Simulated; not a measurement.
## B on Fe(100): change of the work function

How does B on the hollow site change the work function of Fe(100) as the layer fills?

Method: plane-wave DFT, PBEsol, built-in PAW, in the first sound run; inputs show where later runs differ.

**1. Set-up**

The cell holds 5 atoms: 5 Fe. Cell: a = 2.870 Å, b = 2.870 Å, c = 23.740 Å, α = 90.0°, β = 90.0°, γ = 90.0°. Vacuum lies along c.

**2. The clean slab**

The bare slab comes first, as the zero from which every change is counted. The two lowest layers are held at bulk places and the upper ones relax. The dipole correction removes the false field that a one-sided slab makes across the periodic vacuum, so each face gets a flat vacuum level of its own.

input.yaml reads:

```yaml
crystal:
  lattice:
    - [2.87, 0.0, 0.0]
    - [0.0, 2.87, 0.0]
    - [0.0, 0.0, 23.74]
  atoms:
    - { symbol: Fe, position: [0.0, 0.0, 0.3791069924], spin: 2.5 }
    - { symbol: Fe, position: [0.5, 0.5, 0.4395534962], spin: 2.5 }
    - { symbol: Fe, position: [0.0, 0.0, 0.5], spin: 2.5 }
    - { symbol: Fe, position: [0.5, 0.5, 0.5604465038], spin: 2.5 }
    - { symbol: Fe, position: [0.0, 0.0, 0.6208930076], spin: 2.5 }
magnetization:
  spin_polarized: true
kpoints:
  mp_grid: { grid: [10, 10, 1] }
hamiltonian:
  xc: pbesol
scf:
  occupations: { method: fermi_dirac, width: 0.1 }
  convergence: { dr2_threshold: 1.0e-08 }
efield:
  axis: 3
  dipole_correction: true
  ramp_position: 0.97
  ramp_width: 0.06
relax:
  f_tol: 0.02
  max_steps: 60
  constraints: [{ sites: [0, 1] }]
output:
  write_potential: true
  write_density: true
  volumetric_format: npy
```

The run is started by

```console
> dft run input.yaml --threads 4 --pin off --max-ram 12288MiB --backend cpu --events-out ev --progress --plain --runs-dir out
```

Numbers of over 12 decimals in the logs are rounded to 6 here.

Output:

```text
Engine: dft, aarch64-unknown-linux-gnu
Pseudopotentials: kind: paw
Pseudopotential: Fe, paw, valence charge 16, recommended cutoff 420 eV (normal), Fe.paw
Functional definition: PBEsol
  exchange = pbesol_x
  correlation = pbesol_c
Crystal: 5 atoms, lattice volume = 195.544 Å³
Basis set: ecut = 420 eV, 3827 PW (Γ), exchange–correlation on 40×40×320 points (8 copies of the dense FFT grid, shifted against one another)
Bands: 56, of which v1, the nominal top of the filled ones, is band 40 counted from 1 (39 counted from 0)
Symmetry: 8 space group operations
k-points: 21 of 100
Non-local potential: Fe, projectors of the file, l = 0: 3, l = 1: 2, l = 2: 3, l = 3: 1
PAW form: soft (Blöchl's): semilocal exchange-correlation on the pseudo side does not see the compensation charge
PAW frozen core: Fe, regenerated for the run's functional, and the local potential with it (the file was generated under x = pbe(κ = 0.804, μ = 0.219515), c = pbe(β = 0.066725))
PAW one-centre angular grid: Fe, 590 points (default); XC on 64 Gauss nodes
Initial density: superposition of atomic densities (neutral atoms: chi_scale 0, normalization atom)
Starting moments: Σ|m| = 12.5 μB on 5 of 5 sites
Initial wavefunctions: pseudopotential atomic-orbital guess
Functional: x = pbesol(κ = 0.804, μ = 0.123457), c = pbesol(β = 0.046)
SCF iter   1: F=—  HF=-22240.816038 eV  |F-HF|=—  |Δ(HF+E_count)|=         —  Δρ=4.57e-2 (↑1.90e-2 ↓4.57e-2)  dr2=1.43e1  dr2_m=1.04e0  M=12.560 μB ∫|m|=12.676 μB  β_m=1.00  ethr=3.10e-3  p=0.000 e·Å  D=1.02e-13 V/Å  ΔV_dip=-0.00 eV  dr2_dipole=3.63e-8  V_vac-E_F(+/−)=7.40/7.40 eV  ⟨swp⟩=10.8  Hψ=12325  notcnv=0  defer=22
Mixer restart at iter 1: flushing history
efield: sawtooth ramp at fractional position 0.9700 (set: `efield.ramp_position`, or a place that a band, a saddle search or an elastic batch's reference lends), width 0.0600; the density the first Hamiltonian is built on has a dipole p = 0.000 e·Å; the dipole correction subtracts the counter field D = 1.02e-13 V/Å, which shifts the + side's vacuum level by -0.00 eV against the − side's; the planar-averaged density in the ramp window peaks in size at 5.2e-7 e/Å³
preconditioner: auto → LDOS  [metal: Δε(μ)=0.013 eV  Ē_g=6.391 eV  σ=0.100 eV  W_gap=0.03  n_scr=44 (ndim 8)  ℏωp=16.8 eV  f_vac=0.612  D(μ)=7.13/eV (n_scr^D=62)]
spin=Collinear: LDOS preconditioning applied to the charge; magnetization (m = ρ↑ − ρ↓) channel mixes plain (no charge-response kernel on spin).
SCF iter   2: F=—  HF=-22238.453541 eV  |F-HF|=—  |Δ(HF+E_count)|=    2.36e0  Δρ=1.39e-2 (↑1.39e-2 ↓1.16e-2)  dr2=2.46e0  dr2_m=1.58e-1  M=12.877 μB ∫|m|=13.190 μB  β_m=0.35  ethr=3.10e-3  p=0.000 e·Å  D=9.47e-6 V/Å  ΔV_dip=-0.00 eV  dr2_dipole=1.90e-8  V_vac-E_F(+/−)=5.83/5.83 eV  ⟨swp⟩=3.3  Hψ=4745  notcnv=0  defer=114
density mixer auto → msr1: a metal under ldos (density of states about μ 2.85 of a free-electron gas's, 44 screened modes)
SCF iter   3: F=—  HF=-22239.779242 eV  |F-HF|=—  |Δ(HF+E_count)|=    1.33e0  Δρ=7.29e-3 (↑7.29e-3 ↓5.17e-3)  dr2=2.57e-1  dr2_m=3.76e-2  M=12.944 μB ∫|m|=13.342 μB  β_m=0.46  ethr=3.08e-3  p=-0.000 e·Å  D=-1.15e-7 V/Å  ΔV_dip=0.00 eV  dr2_dipole=2.57e-9  V_vac-E_F(+/−)=4.74/4.74 eV  ⟨swp⟩=2.6  Hψ=3220  notcnv=0  defer=101
SCF iter   4: F=—  HF=-22240.834300 eV  |F-HF|=—  |Δ(HF+E_count)|=         —  Δρ=7.19e-3 (↑7.19e-3 ↓6.46e-3)  dr2=3.36e-2  dr2_m=7.41e-2  M=13.322 μB ∫|m|=13.778 μB  β_m=0.46  ethr=3.21e-4  p=-0.000 e·Å  D=-6.31e-6 V/Å  ΔV_dip=0.00 eV  dr2_dipole=4.08e-9  V_vac-E_F(+/−)=4.06/4.06 eV  ⟨swp⟩=3.5  Hψ=4300  notcnv=0  defer=102
SCF iter   5: F=—  HF=-22241.007927 eV  |F-HF|=—  |Δ(HF+E_count)|=   1.74e-1  Δρ=3.50e-3 (↑3.50e-3 ↓2.85e-3)  dr2=1.31e-2  dr2_m=1.58e-2  M=13.308 μB ∫|m|=13.782 μB  β_m=0.64  ethr=4.20e-5  p=-0.000 e·Å  D=-4.93e-6 V/Å  ΔV_dip=0.00 eV  dr2_dipole=7.93e-10  V_vac-E_F(+/−)=3.88/3.88 eV  ⟨swp⟩=2.8  Hψ=5065  notcnv=0  defer=109
SCF iter   6: F=—  HF=-22241.040308 eV  |F-HF|=—  |Δ(HF+E_count)|=   3.24e-2  Δρ=1.90e-3 (↑1.90e-3 ↓1.45e-3)  dr2=5.33e-3  dr2_m=3.79e-3  M=13.351 μB ∫|m|=13.828 μB  β_m=0.71  ethr=1.64e-5  p=-0.000 e·Å  D=-2.80e-6 V/Å  ΔV_dip=0.00 eV  dr2_dipole=3.56e-10  V_vac-E_F(+/−)=3.92/3.92 eV  ⟨swp⟩=2.3  Hψ=4101  notcnv=0  defer=111
SCF iter   7: F=—  HF=-22241.041175 eV  |F-HF|=—  |Δ(HF+E_count)|=   8.67e-4  Δρ=5.43e-4 (↑5.43e-4 ↓3.70e-4)  dr2=4.61e-4  dr2_m=2.28e-4  M=13.339 μB ∫|m|=13.819 μB  β_m=0.75  ethr=6.66e-6  p=-0.000 e·Å  D=-1.07e-6 V/Å  ΔV_dip=0.00 eV  dr2_dipole=1.26e-11  V_vac-E_F(+/−)=3.91/3.91 eV  ⟨swp⟩=2.0  Hψ=3891  notcnv=0  defer=111
SCF iter   8: F=—  HF=-22241.041465 eV  |F-HF|=—  |Δ(HF+E_count)|=   2.90e-4  Δρ=2.62e-4 (↑2.62e-4 ↓2.15e-4)  dr2=2.01e-4  dr2_m=4.00e-5  M=13.341 μB ∫|m|=13.823 μB  β_m=0.73  ethr=5.77e-7  p=-0.000 e·Å  D=-5.95e-7 V/Å  ΔV_dip=0.00 eV  dr2_dipole=4.31e-12  V_vac-E_F(+/−)=3.91/3.91 eV  ⟨swp⟩=3.7  Hψ=5136  notcnv=0  defer=111
SCF iter   9: F=—  HF=-22241.041477 eV  |F-HF|=—  |Δ(HF+E_count)|=   1.25e-5  Δρ=9.49e-5 (↑9.11e-5 ↓9.49e-5)  dr2=2.96e-5  dr2_m=8.27e-6  M=13.343 μB ∫|m|=13.826 μB  β_m=0.82  ethr=2.51e-7  p=-0.000 e·Å  D=-1.59e-7 V/Å  ΔV_dip=0.00 eV  dr2_dipole=8.52e-12  V_vac-E_F(+/−)=3.91/3.91 eV  ⟨swp⟩=2.0  Hψ=3881  notcnv=0  defer=111
SCF iter  10: F=—  HF=-22241.041485 eV  |F-HF|=—  |Δ(HF+E_count)|=   7.56e-6  Δρ=4.98e-5 (↑4.98e-5 ↓1.71e-5)  dr2=7.40e-6  dr2_m=7.78e-7  M=13.344 μB ∫|m|=13.826 μB  β_m=0.76  ethr=3.71e-8  p=-0.000 e·Å  D=-5.61e-8 V/Å  ΔV_dip=0.00 eV  dr2_dipole=3.75e-11  V_vac-E_F(+/−)=3.92/3.92 eV  ⟨swp⟩=2.1  Hψ=3874  notcnv=0  defer=111
SCF iter  11: F=—  HF=-22241.041484 eV  |F-HF|=—  |Δ(HF+E_count)|=   9.14e-7  Δρ=3.41e-5 (↑3.41e-5 ↓1.61e-5)  dr2=2.57e-6  dr2_m=4.58e-7  M=13.344 μB ∫|m|=13.826 μB  β_m=0.70  ethr=9.25e-9  p=0.000 e·Å  D=6.18e-8 V/Å  ΔV_dip=-0.00 eV  dr2_dipole=8.41e-12  V_vac-E_F(+/−)=3.92/3.92 eV  ⟨swp⟩=2.6  Hψ=3980  notcnv=0  defer=111
SCF iter  12: F=—  HF=-22241.041483 eV  |F-HF|=—  |Δ(HF+E_count)|=   3.38e-7  Δρ=5.14e-6 (↑3.29e-6 ↓5.14e-6)  dr2=5.30e-8  dr2_m=2.05e-8  M=13.344 μB ∫|m|=13.827 μB  β_m=0.85  ethr=3.21e-9  p=0.000 e·Å  D=1.22e-8 V/Å  ΔV_dip=-0.00 eV  dr2_dipole=4.24e-13  V_vac-E_F(+/−)=3.92/3.92 eV  ⟨swp⟩=2.2  Hψ=3521  notcnv=0  defer=111
SCF iter  13: F=—  HF=-22241.041484 eV  |F-HF|=—  |Δ(HF+E_count)|=   9.38e-8  Δρ=1.28e-6 (↑1.28e-6 ↓1.18e-6)  dr2=1.36e-8  dr2_m=6.23e-10  M=13.344 μB ∫|m|=13.826 μB  β_m=0.85  ethr=6.62e-11  p=0.000 e·Å  D=5.12e-8 V/Å  ΔV_dip=-0.00 eV  dr2_dipole=7.07e-14  V_vac-E_F(+/−)=3.92/3.92 eV  ⟨swp⟩=3.0  Hψ=4247  notcnv=0  defer=111
[...]
spin=Collinear: LDOS preconditioning applied to the charge; magnetization (m = ρ↑ − ρ↓) channel mixes plain (no charge-response kernel on spin).
SCF iter   2: F=—  HF=-22241.146435 eV  |F-HF|=—  |Δ(HF+E_count)|=   2.43e-4  Δρ=2.63e-4 (↑2.63e-4 ↓2.58e-4)  dr2=1.25e-3  dr2_m=1.24e-5  M=12.938 μB ∫|m|=13.356 μB  β_m=0.32  ethr=4.01e-6  p=-0.004 e·Å  D=-3.49e-3 V/Å  ΔV_dip=0.08 eV  dr2_dipole=3.77e-4  V_vac-E_F(+/−)=4.01/3.93 eV  ⟨swp⟩=2.0  Hψ=3570  notcnv=0  defer=106
density mixer auto → msr1: a metal under ldos (density of states about μ 2.58 of a free-electron gas's, 44 screened modes)
SCF iter   3: F=—  HF=-22241.146414 eV  |F-HF|=—  |Δ(HF+E_count)|=   2.03e-5  Δρ=2.49e-4 (↑2.49e-4 ↓1.13e-4)  dr2=3.54e-4  dr2_m=3.19e-5  M=12.939 μB ∫|m|=13.358 μB  β_m=0.60  ethr=1.56e-6  p=-0.004 e·Å  D=-3.56e-3 V/Å  ΔV_dip=0.08 eV  dr2_dipole=8.63e-5  V_vac-E_F(+/−)=4.01/3.93 eV  ⟨swp⟩=1.1  Hψ=2358  notcnv=0  defer=106
SCF iter   4: F=—  HF=-22241.146507 eV  |F-HF|=—  |Δ(HF+E_count)|=   9.21e-5  Δρ=6.71e-5 (↑6.55e-5 ↓6.71e-5)  dr2=5.89e-5  dr2_m=2.68e-6  M=12.939 μB ∫|m|=13.358 μB  β_m=0.59  ethr=4.43e-7  p=-0.004 e·Å  D=-3.26e-3 V/Å  ΔV_dip=0.08 eV  dr2_dipole=3.02e-6  V_vac-E_F(+/−)=4.00/3.92 eV  ⟨swp⟩=2.0  Hψ=2954  notcnv=0  defer=106
SCF iter   5: F=—  HF=-22241.146523 eV  |F-HF|=—  |Δ(HF+E_count)|=   1.69e-5  Δρ=7.49e-5 (↑7.49e-5 ↓2.36e-5)  dr2=8.96e-6  dr2_m=3.43e-6  M=12.940 μB ∫|m|=13.359 μB  β_m=0.61  ethr=7.36e-8  p=-0.003 e·Å  D=-3.15e-3 V/Å  ΔV_dip=0.07 eV  dr2_dipole=5.14e-7  V_vac-E_F(+/−)=4.00/3.92 eV  ⟨swp⟩=2.5  Hψ=4049  notcnv=0  defer=106
SCF iter   6: F=—  HF=-22241.146527 eV  |F-HF|=—  |Δ(HF+E_count)|=   3.41e-6  Δρ=1.39e-5 (↑6.66e-6 ↓1.39e-5)  dr2=8.03e-7  dr2_m=1.35e-7  M=12.939 μB ∫|m|=13.359 μB  β_m=0.67  ethr=1.12e-8  p=-0.003 e·Å  D=-3.05e-3 V/Å  ΔV_dip=0.07 eV  dr2_dipole=3.58e-8  V_vac-E_F(+/−)=3.99/3.92 eV  ⟨swp⟩=2.2  Hψ=3254  notcnv=0  defer=106
SCF iter   7: F=—  HF=-22241.146529 eV  |F-HF|=—  |Δ(HF+E_count)|=   1.64e-6  Δρ=1.64e-5 (↑1.64e-5 ↓4.21e-6)  dr2=8.02e-7  dr2_m=1.53e-7  M=12.939 μB ∫|m|=13.359 μB  β_m=0.67  ethr=1.00e-9  p=-0.003 e·Å  D=-3.00e-3 V/Å  ΔV_dip=0.07 eV  dr2_dipole=8.03e-8  V_vac-E_F(+/−)=3.99/3.92 eV  ⟨swp⟩=2.8  Hψ=4315  notcnv=0  defer=106
SCF iter   8: F=—  HF=-22241.146529 eV  |F-HF|=—  |Δ(HF+E_count)|=   3.15e-7  Δρ=8.94e-6 (↑8.94e-6 ↓3.08e-6)  dr2=2.48e-7  dr2_m=4.91e-8  M=12.939 μB ∫|m|=13.359 μB  β_m=0.65  ethr=1.00e-9  p=-0.003 e·Å  D=-2.99e-3 V/Å  ΔV_dip=0.07 eV  dr2_dipole=1.35e-8  V_vac-E_F(+/−)=3.99/3.92 eV  ⟨swp⟩=2.1  Hψ=3074  notcnv=0  defer=106
SCF iter   9: F=—  HF=-22241.146529 eV  |F-HF|=—  |Δ(HF+E_count)|=   2.90e-8  Δρ=4.50e-6 (↑4.50e-6 ↓1.65e-6)  dr2=6.08e-8  dr2_m=1.01e-8  M=12.939 μB ∫|m|=13.359 μB  β_m=0.59  ethr=3.10e-10  p=-0.003 e·Å  D=-2.97e-3 V/Å  ΔV_dip=0.07 eV  dr2_dipole=5.46e-9  V_vac-E_F(+/−)=3.99/3.92 eV  ⟨swp⟩=2.2  Hψ=3160  notcnv=0  defer=106
SCF iter  10: F=—  HF=-22241.146529 eV  |F-HF|=—  |Δ(HF+E_count)|=   8.97e-9  Δρ=1.25e-6 (↑1.25e-6 ↓8.37e-7)  dr2=7.72e-9  dr2_m=1.28e-9  M=12.939 μB ∫|m|=13.359 μB  β_m=0.58  ethr=7.60e-11  p=-0.003 e·Å  D=-2.97e-3 V/Å  ΔV_dip=0.07 eV  dr2_dipole=1.66e-9  V_vac-E_F(+/−)=3.99/3.92 eV  ⟨swp⟩=2.7  Hψ=4065  notcnv=0  defer=106
SCF iter  11: F=—  HF=-22241.146529 eV  |F-HF|=—  |Δ(HF+E_count)|=   1.02e-8  Δρ=7.28e-7 (↑7.28e-7 ↓2.91e-7)  dr2=9.94e-10  dr2_m=4.17e-10  M=12.939 μB ∫|m|=13.359 μB  β_m=0.61  ethr=9.65e-12  p=-0.003 e·Å  D=-2.97e-3 V/Å  ΔV_dip=0.07 eV  dr2_dipole=2.11e-10  V_vac-E_F(+/−)=3.99/3.92 eV  ⟨swp⟩=3.0  Hψ=4112  notcnv=0  defer=106
SCF iter  12: F=-22241.146529 eV  HF=-22241.146529 eV  |F-HF|=7.64e-9  |Δ(HF+E_count)|=   1.20e-9  Δρ=9.43e-7 (↑1.58e-7 ↓9.43e-7)  dr2=6.63e-9  dr2_m=4.39e-10  M=12.939 μB ∫|m|=13.359 μB  ethr=1.24e-12  p=-0.003 e·Å  D=-2.97e-3 V/Å  ΔV_dip=0.07 eV  dr2_dipole=1.76e-9  V_vac-E_F(+/−)=3.99/3.92 eV  ⟨swp⟩=5.8  Hψ=13137  notcnv=0
SCF 4 converged in 12 iterations: F = -22241.146529 eV  dr2 = 6.63e-9
relax step   4: F+E_penalty+E_count = -22241.14652886 eV  Δ(F+E_penalty+E_count) = -6.143e-4 eV  max|allowed force component| = 4.093e-3 eV/Å  Δτ_max = 0.0183 Å  (12 SCF iters, accepted)
NSCF: frozen V_eff on 21 k-points
the band table was solved once a step of the walk had ended and its energy, with any forces and stress, was formed, with the checks that follow a solve (12862 applications of the Hamiltonian). They found nothing against the state; the energy, forces and stress were not computed again (output.eigenvalues in the input reference)
WARN: The output density's exchange-correlation potential varies sharply where the density is thin. Do not read a vacuum level from v_tot or v_xc, or from such a field of the output density. On a cell that repeats whose density bears no net charge and no dipole along the vacuum's axis use v_es (v_loc + v_h of the components); under efield.dipole_correction with no amplitude use v_es + v_field, which holds any externa [...]
SCF converged after 12 iterations
Magnetization: 12.9392 μB (46.4696 up, 33.5304 down)
Absolute magnetization: 13.3589 μB (∫|ρ↑−ρ↓|, with the PAW one-centre terms)
Spin contamination: 0.1856 ħ² per cell (⟨S²⟩ above its minimum at these occupations)
Per-site moments (μB) at R_I (Å): [(2.966636, 1.025266), (2.295783, 1.005737), (2.378024, 1.005737), (2.184021, 0.991297), (2.863644, 0.991297)]
Free energy (F): -22241.146529 eV
Harris-Foulkes:  -22241.146529 eV  (|F-HF|=7.64e-9)
Internal energy: -22240.951949 eV  (E = F + TS)
E sigma→0 (E₀):  -22241.049239 eV
Entropy (-TS):   -0.194580 eV (-38.916 meV/atom)
Fermi energy:    2.702446 eV
Dipole field:    D = -0.002913 V/Å  (p = -0.003148 e·Å, saw-weighted, corrected)
Work function:   Φ+ = 3.9882 eV   Φ− = 3.9190 eV
Levels:          The Fermi level and band energies are counted from a zero that moves with the ramp; work functions are not
--- Per-component energies (eV) ---
  E_band       = -2324.789210
  E_kinetic    = 1744.206891
  E_local      = -152589.701944  (includes V_loc(G=0)·N_el)
  E_nonlocal   = 1113.232023
  E_hartree    = 74828.466548
  E_xc         = -578.942369
  E_vxc        = -748.263485  (∫ρ·V_xc dr)
  E_paw        = -6683.240420  (= ΣΔE_a)
  E_vpaw       = -1501.173444  (= ΣTr[D̂ρ^β])
  E_aug_tail   = 0.004188  (compensation charges beyond the density's cutoff)
  E_efield     = 0.000005  (sawtooth field / dipole correction)
  E_vefield    = -0.022426  (∫n·V_field dr)
  E_ewald      = 59924.127120
  E_core_change = 0.896008  (= ΣΔE_core)
  E_smearing   = -0.194580  (= −TS)
  E_closure    = 0.000000  (closes the sum)
  Σ components = -22241.146529   (vs F -22241.146529, Δ=0.00e0)
--- Forces (eV/Å), atoms counted from 1 ---
  atom   1  Fe     0.00000000     0.00000000     0.77885424
  atom   2  Fe     0.00000000     0.00000000    -0.77690119
  atom   3  Fe     0.00000000     0.00000000    -0.00409328
  atom   4  Fe     0.00000000     0.00000000     0.00272876
  atom   5  Fe    -0.00000000     0.00000000    -0.00063087
  max |Σ_I F_I| component: 4.23e-5 eV/Å
--- Band table (eV; the first three rows and the last of 42) ---
  k-point 0 ↑: bands = [... 36 lower, 0.6114, 0.6983, 0.8457, 1.1192, 1.2821, 1.2821, 1.4288, 1.8258, ... 12 higher]
  k-point 1 ↑: bands = [... 36 lower, 0.7955, 0.8199, 0.8477, 1.0400, 1.2766, 1.4523, 1.5768, 1.8006, ... 12 higher]
  k-point 2 ↑: bands = [... 36 lower, 0.9141, 0.9793, 1.0502, 1.2727, 1.3726, 1.4622, 1.7698, 1.8043, ... 12 higher]
  k-point 20 ↓: bands = [... 36 lower, 4.0179, 4.1374, 4.4268, 4.4342, 4.4768, 4.5121, 4.5214, 4.5231, ... 12 higher]
--- Relaxed structure (4 steps of the walk, 4 accepted, 0 SCFs on fresh bases) ---
  F+E_penalty+E_count = -22241.14652886 eV   max|allowed force component| = 4.093e-3 eV/Å
  atoms:
    - { symbol: Fe, position: [0.0, 0.0, 0.3791069924] }
    - { symbol: Fe, position: [0.5, 0.5, 0.4395534962] }
    - { symbol: Fe, position: [0, 0.0, 0.496476] }
    - { symbol: Fe, position: [0.5, 0.5, 0.555185] }
    - { symbol: Fe, position: [0, 0.0, 0.609402] }
```

It took 58 s on 4 threads of Arm Neoverse V2, shared host; peak memory 0.73 GiB; 3.7 min of CPU time.

Relaxation path:

```
step  energy less that of the first step (eV)  largest force component (eV/Å)
   1                                   0.0000                          0.8578
   2                                  -0.0810                          0.4581
   3                                  -0.1044                          0.0687
   4                                  -0.1050                          0.0041
```

Forces are held to the 8 operations that the run works with; a distortion that breaks them can't arise in this run.

The atoms that moved most (Å):

```
atom     dx     dy      dz  length
 Fe5  0.000  0.000  -0.273   0.273
 Fe4  0.000  0.000  -0.125   0.125
 Fe3  0.000  0.000  -0.084   0.084
```

Final coordinates:

```xyz
5
Lattice="2.8700 0.0000 0.0000 0.0000 2.8700 0.0000 0.0000 0.0000 23.7400" Properties=species:S:1:pos:R:3
Fe    0.0000    0.0000    9.0000
Fe    1.4350    1.4350   10.4350
Fe    0.0000    0.0000   11.7863
Fe    1.4350    1.4350   13.1801
Fe    0.0000    0.0000   14.4672
```

This step gave:

```
energy at zero smearing        : -22241.0492 eV
total moment                   : 12.94 μB
site moments                   : 2.967, 2.296, 2.378, 2.184, 2.864 μB
work function, upper face      : 3.988 eV
work function, lower face      : 3.919 eV
dipole along the normal        : -0.003148 e·Å
step between the vacuum levels : 0.06918 eV
```

Running mean over 1.435 Å of the planar mean; the ramp of the sawtooth is left out. The electron's electrostatic potential energy less the Fermi level by z:

```
z (Å)  electron's electrostatic potential energy less the Fermi level (eV)
  3.0                                                                 3.92
  3.5                                                                 3.92
  4.0                                                                 3.92
  4.5                                                                 3.92
  5.0                                                                 3.92
  5.5                                                                 3.91
  6.0                                                                 3.88
  6.5                                                                 3.80
  7.0                                                                 3.51
  7.5                                                                 2.51
  8.0                                                               -0.783
  8.5                                                                -5.78
  9.0                                                                -8.96
  9.5                                                                -9.53
 10.0                                                                -9.58
 10.5                                                                -9.88
 11.0                                                                -10.3
 11.5                                                                -10.2
 12.0                                                                -9.90
 12.5                                                                -9.96
 13.0                                                                -10.1
 13.5                                                                -10.8
 14.0                                                                -10.9
 14.5                                                                -9.36
 15.0                                                                -5.45
 15.5                                                               -0.392
 16.0                                                                 2.74
 16.5                                                                 3.62
 17.0                                                                 3.88
 17.5                                                                 3.96
 18.0                                                                 3.98
 18.5                                                                 3.99
 19.0                                                                 3.99
 19.5                                                                 3.99
 20.0                                                                 3.99
 20.5                                                                 3.99
```

Site moment by atom:

```
atom  site moment (μB)
 Fe1              2.97
 Fe2              2.30
 Fe3              2.38
 Fe4              2.18
 Fe5              2.86
```

The relaxation took 4 steps and lowered the energy by 0.11 eV; the largest force on the free atoms ends at 0.0041 eV/Å.

The work function of the upper face is 3.99 eV.

(Part 1 of 5 ends here.)

[Logs are printed without paths, hosts, clocks, repeated set-up lines and the standing remarks that a program may print on its own settings, such as how far it seeks lower states.]

[Hosts, paths, dates, database ids (printed as entryN), source tags and the programs' standing remarks are cut or masked in the printed files.]

[Maps of the electrostatic potential energy from the program leave out the sawtooth potential of an applied field or a dipole correction, so their vacuum need not be flat; planar profiles and work functions include it.]
